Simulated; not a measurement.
# Stack of 1T-PbI2 under stanene, unshifted in a perpendicular field

Wanted: the out-of-plane response of the stack of 1T-PbI2 under stanene, unshifted. A positive field points along +c.

Method: plane-wave DFT, PBE-D3(BJ), built-in PAW, in the first sound run; inputs show where later runs differ.

### Step 1. The structure

The cell holds 5 atoms: 2 I, 1 Pb and 2 Sn. Its edges and angles: a = 4.665 Å, b = 4.665 Å, c = 42.589 Å, α = 90.0°, β = 90.0°, γ = 120.0°. Regions: layer 1: 1T-PbI2, 3 atoms (2 I and 1 Pb); layer 2: stanene, 2 atoms (2 Sn). Vacuum lies along c.

### Step 2. Relaxing the slab

The starting cell is a guess, so the in-plane lattice and the atoms are relaxed first, with the slab cut off from its images along the normal.

input.yaml

```yaml
crystal:
  lattice:
    - [4.665, 0.0, 0.0]
    - [-2.3325, 4.0400085087, 0.0]
    - [0.0, 0.0, 42.5888543843]
  atoms:
    - { symbol: I, position: [0.6666666667, 0.3333333333, 0.4320379185] }
    - { symbol: Pb, position: [0.0, 0.0, 0.4530393567] }
    - { symbol: I, position: [0.3333333333, 0.6666666667, 0.4740407949] }
    - { symbol: Sn, position: [0.6666666667, 0.3333333333, 0.5480038081] }
    - { symbol: Sn, position: [0.3333333333, 0.6666666667, 0.5679620815] }
  periodic: [true, true, false]
kpoints:
  mp_grid: { grid: [12, 12, 1] }
hamiltonian:
  xc: pbe
  dispersion: d3bj
scf:
  occupations: { method: fermi_dirac, width: 0.05 }
  convergence: { dr2_threshold: 1.0e-09 }
relax:
  f_tol: 0.004
  max_steps: 90
  cell: {}
output:
  write_potential: true
  write_density: true
  volumetric_format: npy
```

Started as:

```console
$ dft run input.yaml --threads 4 --pin off --max-ram 6144MiB --backend cpu --events-out ev --progress --plain --runs-dir out
```

Numbers of over 12 decimals in the logs are rounded to 6 here.

Log:

```text
Warning: relax.cell: scf.convergence.dr2_threshold = 1e-9 eV is looser than the 2.00571288968e-10 eV advised for a relaxation that steers and ends on the stress (1e-10 eV for each atom of the cell: 5, times the square of relax.cell.stress_2d_tol = 0.05 N/m over 15.8 Å (the atoms' height at the walk's start and 5 Å past either face), 3.167e-2 GPa, over a crystal's default 0.05). What an SCF threshold leaves in a stress goes as its square root, and in the free energy as the threshold itself, and one threshold admits the most on a small cell: [figures from the program's tests cut] Set scf.convergence.dr2_threshold to 2.00571288968e-10 eV or tighter. [rest of the remark cut]
Engine: dft, aarch64-unknown-linux-gnu
Pseudopotentials: kind: paw
Pseudopotential: I, paw, valence charge 17, recommended cutoff 420 eV (normal), I.paw
Pseudopotential: Pb, paw, valence charge 14, recommended cutoff 420 eV (normal), Pb.paw
Pseudopotential: Sn, paw, valence charge 14, recommended cutoff 420 eV (normal), Sn.paw
Functional definition: PBE
  parameter kappa = 0.804
  parameter beta = 0.066725
  exchange = pbe_x(kappa = kappa, mu = beta*pi^2/3)
  correlation = pbe_c(beta = beta)
Crystal: 5 atoms, lattice volume = 802.657 Å³
Basis set: ecut = 420 eV, 15737 PW (Γ), exchange–correlation on 64×64×576 points (8 copies of the dense FFT grid, shifted against one another)
Bands: 46, of which v1, the nominal top of the filled ones, is band 38 counted from 1 (37 counted from 0)
Symmetry: 6 space group operations
Space group: P3m1 (ITA 156), of the structure as read, at distance tolerance 9.3e-5 Å
k-points: 19 of 144 (time reversal used)
Non-local potential: I, projectors of the file, l = 0: 2, l = 1: 2, l = 2: 2, l = 3: 2
Non-local potential: Pb, projectors of the file, l = 0: 2, l = 1: 2, l = 2: 2, l = 3: 2
Non-local potential: Sn, projectors of the file, l = 0: 2, l = 1: 2, l = 2: 2, l = 3: 2
PAW form: soft (Blöchl's): semilocal exchange-correlation on the pseudo side does not see the compensation charge
PAW one-centre angular grid: I, 590 points (default); XC on 64 Gauss nodes
PAW one-centre angular grid: Pb, 590 points (default); XC on 64 Gauss nodes
PAW one-centre angular grid: Sn, 590 points (default); XC on 64 Gauss nodes
Initial density: superposition of atomic densities (neutral atoms: chi_scale 0, normalization atom), corrected by the library's trained network
Initial wavefunctions: pseudopotential atomic-orbital guess
Functional: x = pbe(κ = 0.804, μ = 0.219515), c = pbe(β = 0.066725)
SCF iter   1: F=—  HF=-38979.355583 eV  |F-HF|=—  |Δ(HF+E_count)|=         —  Δρ=1.23e-3  dr2=2.70e-1  ethr=1.77e-3  ⟨swp⟩=16.8  Hψ=6079  notcnv=0  defer=9
preconditioner: auto → Resta (q_TF=auto, 1.842 Å⁻¹)  ε∞=1.6  [insulator: Δε(μ)=0.357 eV  Ē_g=8.078 eV  σ=0.050 eV  W_gap=0.94  n_scr=102 (ndim 8)  ℏωp=6.4 eV  f_vac=0.769  D(μ)=0.07/eV (n_scr^D=0)  ε∞_Penn≈1.6  vacuum switching on, ρ_ref=4.7e-3 e/Å³]
SCF iter   2: F=—  HF=-38979.391113 eV  |F-HF|=—  |Δ(HF+E_count)|=   3.55e-2  Δρ=2.09e-3  dr2=5.72e-1  ethr=3.55e-4  ⟨swp⟩=6.6  Hψ=2067  notcnv=0  defer=45
SCF iter   3: F=—  HF=-38979.326111 eV  |F-HF|=—  |Δ(HF+E_count)|=   6.50e-2  Δρ=8.18e-4  dr2=3.48e-2  ethr=3.55e-4  ⟨swp⟩=5.3  Hψ=1535  notcnv=0  defer=26
SCF iter   4: F=—  HF=-38979.323099 eV  |F-HF|=—  |Δ(HF+E_count)|=   3.01e-3  Δρ=3.61e-4  dr2=3.88e-3  ethr=4.58e-5  ⟨swp⟩=3.5  Hψ=1677  notcnv=0  defer=26
SCF iter   5: F=—  HF=-38979.323007 eV  |F-HF|=—  |Δ(HF+E_count)|=   9.20e-5  Δρ=1.86e-4  dr2=5.88e-4  ethr=5.10e-6  ⟨swp⟩=3.1  Hψ=1642  notcnv=0  defer=26
SCF iter   6: F=—  HF=-38979.323073 eV  |F-HF|=—  |Δ(HF+E_count)|=   6.58e-5  Δρ=8.07e-5  dr2=7.00e-5  ethr=7.74e-7  ⟨swp⟩=3.4  Hψ=1653  notcnv=0  defer=26
SCF iter   7: F=—  HF=-38979.323146 eV  |F-HF|=—  |Δ(HF+E_count)|=   7.36e-5  Δρ=2.23e-5  dr2=6.41e-6  ethr=9.21e-8  ⟨swp⟩=3.1  Hψ=1782  notcnv=0  defer=26
SCF iter   8: F=—  HF=-38979.323279 eV  |F-HF|=—  |Δ(HF+E_count)|=   1.33e-4  Δρ=6.63e-6  dr2=6.25e-7  ethr=8.44e-9  ⟨swp⟩=3.0  Hψ=1700  notcnv=0  defer=26
SCF iter   9: F=—  HF=-38979.323280 eV  |F-HF|=—  |Δ(HF+E_count)|=   8.43e-7  Δρ=1.86e-6  dr2=3.52e-8  ethr=8.23e-10  ⟨swp⟩=3.3  Hψ=1576  notcnv=0  defer=26
SCF iter  10: F=—  HF=-38979.323280 eV  |F-HF|=—  |Δ(HF+E_count)|=   7.84e-8  Δρ=4.91e-7  dr2=3.09e-9  ethr=4.63e-11  ⟨swp⟩=3.1  Hψ=1666  notcnv=0  defer=26
SCF iter  11: F=-38979.323280 eV  HF=-38979.323280 eV  |F-HF|=5.53e-10  |Δ(HF+E_count)|=   8.34e-9  Δρ=1.74e-7  dr2=4.05e-10  ethr=1.32e-12  ⟨swp⟩=13.3  Hψ=6766  notcnv=0
SCF 1 converged in 11 iterations: F = -38979.323280 eV  dr2 = 4.05e-10
  greatest PAW one-centre occupation: 0.999 electrons in one spin orbital (limit 2), on the I atom at site 2 (counted from 0), in its partial waves of l = 2
relax step   1: F+E_penalty+E_count = -38979.32328036 eV  Δ(F+E_penalty+E_count) = +0.000e0 eV  max|allowed force component| = 4.095e0 eV/Å  Δτ_max = 0.0000 Å  P = +16.090 N/m  Ω = 802.657 Å³  fix = [c, alpha, beta]  reactions: c +0.000 N/m  (11 SCF iters, accepted)
Crystal: 5 atoms, lattice volume = 819.523 Å³
Basis set: ecut = 420 eV, 15953 PW (Γ), exchange–correlation on 64×64×576 points (8 copies of the dense FFT grid, shifted against one another)
Initial density: handed on by an earlier stage of this run
Initial wavefunctions: those handed on with the density
iter 1 solved again at ethr=3.26e-5 eV; its pass at ethr=3.10e-3 eV (dr2=2.48e-2 eV) is discarded
SCF iter   1: F=—  HF=-38980.938198 eV  |F-HF|=—  |Δ(HF+E_count)|=         —  Δρ=1.23e-3  dr2=2.55e-2  ethr=3.26e-5  ⟨swp⟩=4.6  Hψ=6230  notcnv=0
preconditioner: auto → LDOS  [insulator: Δε(μ)=0.193 eV  Ē_g=7.235 eV  σ=0.050 eV  W_gap=0.71  n_scr=102 (ndim 8)  ℏωp=6.1 eV  f_vac=0.767  D(μ)=0.13/eV (n_scr^D=2)  ε∞_Penn≈1.7  β→1.0]
SCF iter   2: F=—  HF=-38980.949091 eV  |F-HF|=—  |Δ(HF+E_count)|=   1.09e-2  Δρ=1.17e-3  dr2=7.53e-2  ethr=3.26e-5  ⟨swp⟩=5.5  Hψ=2327  notcnv=0  defer=1  recentre
SCF iter   3: F=—  HF=-38980.933690 eV  |F-HF|=—  |Δ(HF+E_count)|=   1.54e-2  Δρ=4.52e-4  dr2=6.74e-3  ethr=3.26e-5  ⟨swp⟩=4.9  Hψ=2267  notcnv=0  defer=7
SCF iter   4: F=—  HF=-38980.932670 eV  |F-HF|=—  |Δ(HF+E_count)|=   1.02e-3  Δρ=1.29e-4  dr2=2.29e-4  ethr=8.87e-6  ⟨swp⟩=2.9  Hψ=1439  notcnv=0  defer=14
SCF iter   5: F=—  HF=-38980.932658 eV  |F-HF|=—  |Δ(HF+E_count)|=   1.19e-5  Δρ=3.89e-5  dr2=8.39e-6  ethr=3.01e-7  ⟨swp⟩=3.1  Hψ=1686  notcnv=0  defer=14
SCF iter   6: F=—  HF=-38980.932656 eV  |F-HF|=—  |Δ(HF+E_count)|=   2.06e-6  Δρ=9.64e-6  dr2=8.61e-7  ethr=1.10e-8  ⟨swp⟩=3.0  Hψ=1748  notcnv=0  defer=14
[...]
relax step   6: F+E_penalty+E_count = -38982.78065343 eV  Δ(F+E_penalty+E_count) = -1.574e-1 eV  max|allowed force component| = 2.823e-1 eV/Å  Δτ_max = 0.1948 Å  P = -0.484 N/m  Ω = 837.487 Å³  energy of the carried Pulay correction = -1.111e-3 eV  fix = [c, alpha, beta]  reactions: c -0.000 N/m  (10 SCF iters, accepted)
relax step   7: F+E_penalty+E_count = -38982.88301910 eV  Δ(F+E_penalty+E_count) = -1.024e-1 eV  max|allowed force component| = 1.253e-1 eV/Å  Δτ_max = 0.1949 Å  P = -0.853 N/m  Ω = 821.889 Å³  energy of the carried Pulay correction = -6.196e-4 eV  fix = [c, alpha, beta]  reactions: c -0.000 N/m  (10 SCF iters, accepted)
relax step   8: F+E_penalty+E_count = -38982.94789024 eV  Δ(F+E_penalty+E_count) = -6.487e-2 eV  max|allowed force component| = 1.246e-1 eV/Å  Δτ_max = 0.1964 Å  P = -0.482 N/m  Ω = 796.573 Å³  energy of the carried Pulay correction = +1.991e-4 eV  fix = [c, alpha, beta]  reactions: c -0.000 N/m  (11 SCF iters, accepted)
relax step   9: F+E_penalty+E_count = -38982.96171670 eV  Δ(F+E_penalty+E_count) = -1.383e-2 eV  max|allowed force component| = 7.207e-2 eV/Å  Δτ_max = 0.1386 Å  P = -0.118 N/m  Ω = 782.068 Å³  energy of the carried Pulay correction = +6.800e-4 eV  fix = [c, alpha, beta]  reactions: c -0.000 N/m  (11 SCF iters, accepted)
relax step  10: F+E_penalty+E_count = -38982.96210373 eV  Δ(F+E_penalty+E_count) = -3.870e-4 eV  max|allowed force component| = 4.943e-2 eV/Å  Δτ_max = 0.0450 Å  P = +0.123 N/m  Ω = 782.170 Å³  energy of the carried Pulay correction = +6.766e-4 eV  fix = [c, alpha, beta]  reactions: c +0.000 N/m  (9 SCF iters, accepted)
relax step  11: F+E_penalty+E_count = -38982.96293290 eV  Δ(F+E_penalty+E_count) = -8.292e-4 eV  max|allowed force component| = 4.643e-3 eV/Å  Δτ_max = 0.0122 Å  P = +0.000 N/m  Ω = 781.840 Å³  energy of the carried Pulay correction = +6.876e-4 eV  fix = [c, alpha, beta]  reactions: c +0.000 N/m  (8 SCF iters, accepted)
relax step  12: F+E_penalty+E_count = -38982.96293499 eV  Δ(F+E_penalty+E_count) = -2.089e-6 eV  max|allowed force component| = 6.704e-4 eV/Å  Δτ_max = 0.0010 Å  P = +0.000 N/m  Ω = 781.850 Å³  energy of the carried Pulay correction = +6.873e-4 eV  fix = [c, alpha, beta]  reactions: c +0.000 N/m  (6 SCF iters, accepted)
Initial wavefunctions: pseudopotential atomic-orbital guess (no wavefunctions were taken with the density)
iter 1 solved again at ethr=1.66e-6 eV; its pass at ethr=3.10e-3 eV (dr2=1.26e-3 eV) is discarded
SCF iter   1: F=—  HF=-38982.962148 eV  |F-HF|=—  |Δ(HF+E_count)|=         —  Δρ=1.31e-5  dr2=3.16e-7  ethr=1.66e-6  ⟨swp⟩=4.5  Hψ=8081  notcnv=0
eigensolver tolerance schedule: the retry pair's looser diagonalisation over-reported the residual by 3980.61 of it (diagonalisation noise at an unbounded share of the residual, at the tolerance the schedule requests for it); recorded, not acted on — ethr = c·dr2/N_el stays at c = 1.0e-1
SCF iter   2: F=—  HF=-38982.962303 eV  |F-HF|=—  |Δ(HF+E_count)|=   1.55e-4  Δρ=6.96e-6  dr2=3.95e-7  ethr=4.16e-10  ⟨swp⟩=5.6  Hψ=3087  notcnv=0
SCF iter   3: F=—  HF=-38982.962303 eV  |F-HF|=—  |Δ(HF+E_count)|=   1.77e-7  Δρ=1.49e-6  dr2=2.28e-8  ethr=4.16e-10  ⟨swp⟩=2.0  Hψ=1407  notcnv=0
SCF iter   4: F=—  HF=-38982.962303 eV  |F-HF|=—  |Δ(HF+E_count)|=   2.21e-8  Δρ=1.28e-6  dr2=1.85e-7  ethr=3.00e-11  ⟨swp⟩=3.0  Hψ=1746  notcnv=0
SCF iter   5: F=—  HF=-38982.962303 eV  |F-HF|=—  |Δ(HF+E_count)|=   1.72e-8  Δρ=6.18e-7  dr2=3.11e-8  ethr=3.00e-11  ⟨swp⟩=3.1  Hψ=1439  notcnv=0
SCF iter   6: F=—  HF=-38982.962303 eV  |F-HF|=—  |Δ(HF+E_count)|=   3.26e-9  Δρ=1.60e-7  dr2=1.02e-9  ethr=3.00e-11  ⟨swp⟩=2.0  Hψ=1087  notcnv=0
SCF iter   7: F=-38982.962303 eV  HF=-38982.962303 eV  |F-HF|=1.46e-11  |Δ(HF+E_count)|=  1.09e-10  Δρ=4.57e-8  dr2=5.24e-11  ethr=1.32e-12  ⟨swp⟩=17.3  Hψ=6535  notcnv=0
SCF 13 converged in 7 iterations: F = -38982.962303 eV  dr2 = 5.24e-11
relax step  13: F+E_penalty+E_count = -38982.96230275 eV  Δ(F+E_penalty+E_count) = +6.322e-4 eV  max|allowed force component| = 6.786e-4 eV/Å  Δτ_max = 0.0000 Å  P = -0.002 N/m  Ω = 781.850 Å³  fix = [c, alpha, beta]  reactions: c -0.000 N/m  stress off target by 2.03e-3 N/m on what of the cell is left free  SCF on the basis re-selected at this cell (its energy is not comparable with the rows above)  (7 SCF iters)
basis re-selected at this cell: Δ(F+E_penalty+E_count) = +6.322e-4 eV, ΔP = -0.002 N/m vs the last step (what re-selecting the basis moved, of the pressure what is left beyond the Pulay correction that the steps carried, after the strain that the cell walked since its last selection, with what the two solves' SCF thresholds leave and, on support functions, any second-order correction that the steps lacked; it is no m [...]
WARN: The output density's exchange-correlation potential varies sharply where the density is thin. Do not read a vacuum level from v_tot or v_xc, or from such a field of the output density. On a cell that repeats whose density bears no net charge and no dipole along the vacuum's axis use v_es (v_loc + v_h of the components); under efield.dipole_correction with no amplitude use v_es + v_field, which holds any externa [...]
SCF converged after 7 iterations
Free energy (F): -38982.962303 eV
Harris-Foulkes:  -38982.962303 eV  (|F-HF|=1.46e-11)
Internal energy: -38982.959730 eV  (E = F + TS)
E sigma→0 (E₀):  -38982.961016 eV
Entropy (-TS):   -0.002573 eV (-0.515 meV/atom)
Fermi energy:    -4.320172 eV
--- Per-component energies (eV) ---
  E_band       = -1985.173463
  E_kinetic    = 1035.515328
  E_local      = -210259.994871  (includes V_loc(G=0)·N_el)
  E_nonlocal   = 103.280230
  E_hartree    = 104793.963942
  E_xc         = -1240.246050
  E_vxc        = -578.870080  (∫ρ·V_xc dr)
  E_paw        = -28307.531322  (= ΣΔE_a)
  E_vpaw       = -1873.033156  (= ΣTr[D̂ρ^β])
  E_aug_tail   = 0.000032  (compensation charges beyond the density's cutoff)
  E_ewald      = 94893.264287
  E_disp       = -1.211307  (pairwise vdW)
  E_smearing   = -0.002573  (= −TS)
  E_closure    = -0.000000  (closes the sum)
  Σ components = -38982.962303   (vs F -38982.962303, Δ=0.00e0)
--- Forces (eV/Å), atoms counted from 1 ---
  atom   1  I      0.00000000     0.00000000    -0.00026123
  atom   2  Pb     0.00000000    -0.00000000     0.00067841
  atom   3  I      0.00000000    -0.00000000    -0.00044311
  atom   4  Sn    -0.00000000     0.00000000    -0.00037429
  atom   5  Sn     0.00000000     0.00000000     0.00039951
  max |Σ_I F_I| component: 7.24e-7 eV/Å
--- 2D stress c σ (N/m, compression-positive) ---
       -0.002032       0.000000      -0.000000
        0.000000      -0.002032      -0.000000
       -0.000000      -0.000000      -0.000000
  P = ½ c Tr σ = -0.0020 N/m
--- Band table (eV; the first three rows and the last of 19) ---
  k-point 0: bands = [... 34 lower, -6.9168, -6.5895, -4.4152, -4.4152, -3.8599, -3.6428, -2.8822, -2.8822, ... 4 higher]
  k-point 1: bands = [... 34 lower, -6.8973, -6.5249, -5.0163, -4.5468, -3.6236, -3.0560, -2.9027, -2.8160, ... 4 higher]
  k-point 2: bands = [... 34 lower, -6.8978, -6.4608, -5.5277, -4.8500, -3.3461, -2.8137, -2.6545, -2.5386, ... 4 higher]
  k-point 18: bands = [... 34 lower, -7.2696, -7.0847, -6.4952, -4.3825, -4.2957, -2.3609, -2.3165, -1.8757, ... 4 higher]
  the weakly bound empty levels are not read free of the cell's end (no_gap_told)
--- Relaxed structure (12 steps of the walk, 12 accepted, 1 SCFs on fresh bases) ---
  F+E_penalty+E_count = -38982.96230275 eV   max|allowed force component| = 6.786e-4 eV/Å   (the final SCF, on the basis selected at the relaxed cell)
  cell:  # Å, volume = 781.8498 Å³
    - [4.604138, 0, 0]
    - [-2.302069, 3.987301, 0]
    - [0, 0, 42.5888543843]
  atoms:
    - { symbol: I, position: [0.666667, 0.333333, 0.397416] }
    - { symbol: Pb, position: [-1.369378804021461e-17, 0, 0.441339] }
    - { symbol: I, position: [0.333333, 0.666667, 0.485484] }
    - { symbol: Sn, position: [0.666667, 0.333333, 0.564848] }
    - { symbol: Sn, position: [0.333333, 0.666667, 0.585997] }
```

Run time: 4.5 min. Hardware: 4 threads of Arm Neoverse V1, shared host; peak memory 1.5 GiB.

The steps of the relaxation:

| step | energy less that of the first step (eV) | largest force component (eV/Å) | volume (Å³) |
| --- | --- | --- | --- |
| 1 | 0.0000 | 4.0951 | 802.66 |
| 2 | -1.6095 | 2.8436 | 819.52 |
| 3 | -2.5114 | 1.8944 | 829.68 |
| 4 | -3.0242 | 1.1392 | 837.18 |
| 5 | -3.3000 | 0.6091 | 841.22 |
| 6 | -3.4574 | 0.2823 | 837.49 |
| 7 | -3.5597 | 0.1253 | 821.89 |
| 8 | -3.6246 | 0.1246 | 796.57 |
| 9 | -3.6384 | 0.0721 | 782.07 |
| 10 | -3.6388 | 0.0494 | 782.17 |
| 11 | -3.6397 | 0.0046 | 781.84 |
| 12 | -3.6397 | 0.0007 | 781.85 |
| 13* | -3.6390 | 0.0007 | 781.85 |

Relaxation steps marked * repeat the geometry before them on a plane-wave basis chosen anew for their cell, so energy and pressure can jump there.

Forces are held to the 6 operations that the run works with; a distortion that breaks them can't arise in this run.

| cell as run | before | after | change |
| --- | --- | --- | --- |
| a (Å) | 4.665 | 4.604 | -1.3 % |
| b (Å) | 4.665 | 4.604 | -1.3 % |

The atoms that moved most (Å, along periodic axes as changes of fractional coordinates times the final cell, across vacuum about the mean position):

```
atom     dx     dy      dz  length
  I1  0.000  0.000  -1.475   1.475
 Sn5  0.000  0.000   0.768   0.768
 Sn4  0.000  0.000   0.717   0.717
 Pb2  0.000  0.000  -0.498   0.498
  I3  0.000  0.000   0.487   0.487
```

The relaxed structure:

```xyz
5
Lattice="4.6041 0.0000 0.0000 -2.3021 3.9873 0.0000 0.0000 0.0000 42.5889" Properties=species:S:1:pos:R:3
I     2.3021    1.3291   16.9255
Pb    0.0000    0.0000   18.7961
I     0.0000    2.6582   20.6762
Sn    2.3021    1.3291   24.0562
Sn    0.0000    2.6582   24.9570
```

Numbers from this step:

* energy at zero smearing: -38982.9610 eV

The lattice constant a goes from 4.665 to 4.604 Å.

(Part 1 of 4 ends here.)

[Logs are printed without paths, hosts, clocks, repeated set-up lines and the standing remarks that a program may print on its own settings, such as how far it seeks lower states.]

[Hosts, paths, dates, database ids (printed as entryN), source tags and the programs' standing remarks are cut or masked in the printed files.]

[Maps of the electrostatic potential energy from the program leave out the sawtooth potential of an applied field or a dipole correction, so their vacuum need not be flat; planar profiles and work functions include it.]
